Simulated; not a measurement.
## CsNaMg2F6 (Cs on 50 % of the Na sites, one arrangement): spectral function in the small cell's zone

It takes space group P4/mmm (No. 123, tetragonal). The conventional cell has a = 5.801 Å, b = 5.801 Å, c = 4.102 Å, α = 90.00°, β = 90.00°, γ = 90.00°. Nearest to Mg lie 6 F at 2.05 Å. Na has 12 F at 2.83 to 2.90 Å nearest. Nearest to Cs lie 12 F at 2.90 to 2.97 Å. Nearest to F lie 2 Mg at 2.05 Å and 2 Na at 2.90 Å and 2 Cs at 2.90 Å. F has 2 Mg at 2.05 Å and 2 Na at 2.83 Å and 2 Cs at 2.97 Å nearest. It derives from NaMgF3. Farther neighbours and most contacts between anions are not listed.

- method: DFT, PBEsol, plane-wave PAW, default files, scalar-relativistic (and 1 further level or step)
- program: unnamed code
- settings of one run: cutoff 420 eV, 4×4×4 k-mesh, Fermi-Dirac occupations, smearing width 0.02 eV, photon energies (21.2, 150, 400, 1486.7, 8047.8) eV, gaussian fwhm 0.15 eV, lorentzian fwhm at zero 0.2 eV, lorentzian slope 0.08 eV per eV, sample temperature 20 K, light linear, emission gaussian fwhm 0.5 eV, DOS method Gaussian, spectral half width 0.05 eV, supercell matrix ([1, -1, -1], [-1, 1, -1], [1, 1, 1]), primitive lattice ([4.101573, 0.0, 0.0], [0.0, 4.101573, 0.0], [0.0, 0.0, 4.101573]) Å, paw
- cost: 4 runs, 41 s in all on 8 threads of Intel Xeon at 2.80GHz (Skylake/Cascade Lake), shared host (the runs of this entry)
- notes: The structure was built from a prototype and need not be the compound’s stable phase. The program’s warnings: gradients without spin orbit. Spin–orbit coupling is left out, which matters for the heavy atoms here. Semilocal Kohn–Sham gaps are too small.
- least gap of the main run, on its meshes and path: 6.13 eV
- valence top among the solved points: -0.05 eV, weight 0.52 at (0.10, 0.10, 0.10) of the small cell's zone
- conduction bottom among the solved points: 6.13 eV, weight 0.85 at (0.00, 0.00, 0.00) of the small cell's zone
- weight of the stored levels near the edges (6 eV each way at most) held by levels of under half a state: 18 %, in 8.4 levels a point
- strongest listed peak within 13 eV of the zero, at 1486.7 eV: 4.3 eV binding, mostly Cs 5p
- strongest listed peak within 13 eV of the zero, at 21.2 eV: 0.7 eV binding, mostly F 2p

In CsNaMg2F6 (Cs on 50 % of the Na sites, one arrangement), 41 % of the unfolded weight of the stored levels near the edges (6 eV each way at most) lies in levels of weight 0.8 or more, which follow one band of the small cell, and 18 % in levels under 0.5; close or degenerate levels can share a band's weight without a visible splitting, and the cell has a gap of 6.13 eV. At 21.2 eV the valence spectrum has its highest listed peaks within 10.8 eV at 0.7 eV (F 2p), 1.4 eV (F 2p) and 4.3 eV (Cs 5p).

[Hosts, paths, dates, database ids (printed as entryN), source tags and the programs' standing remarks are cut or masked in the printed files.]

[Maps of the electrostatic potential energy from the program leave out the sawtooth potential of an applied field or a dipole correction, so their vacuum need not be flat; work functions include it.]
